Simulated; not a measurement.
# Calculated records

```xyz
3
Lattice="0.000 2.717 2.717 2.717 -2.717 0.000 17.657 17.657 -17.657" Properties=species:S:1:pos:R:3 subject="A low-energy model for TiI2 (1T sheet): bands, U and J" method="DFT, PBE, plane waves, PAW (and 1 further level or step)" program="unnamed code" settings_of_one_run="cutoff 420 eV, 6×6×1 k-mesh, smearing width 0.08 eV, default PAW, coordination {"Ti": "octahedral"}, magnetic state non-magnetic by constraint" cost="3 runs, 11 min in all on 4 threads of Arm Neoverse V2, shared host (the runs of this entry)" notes="The program’s warnings: xc potential rough in thin density. The structure was relaxed with PBE. Limits: no spin-orbit coupling. The bands cross the Fermi level under this constraint, which need not be the crystal’s state: magnetic order, correlation or a lattice distortion may open a gap." ti_t2g="U 3.57 eV, U′ 2.87 eV, J 0.33 eV, bare V 13.3 eV" ti_d="U 3.93 eV, U′ 3.25 eV, J 0.33 eV, bare V 13.3 eV" method="constrained RPA on non-magnetic PBE, 6×6×1 mesh, static; search for lower states off"
Ti    5.598    5.598   -5.598
I     8.428    5.711   -5.711
I     5.485    5.485   -2.768
```

[Paths, hosts, dates, memory and timing lines, banners, echoed tables and standing remarks are left out of the program output.]

[Logs are printed without paths, hosts, clocks, repeated set-up lines and the standing remarks that a program may print on its own settings, such as how far it seeks lower states.]

[Runs of the session that timed out or met a known fault of the program may be left out.]

[Hosts, paths, dates, database ids (printed as entryN), source tags and the programs' standing remarks are cut or masked in the printed files.]
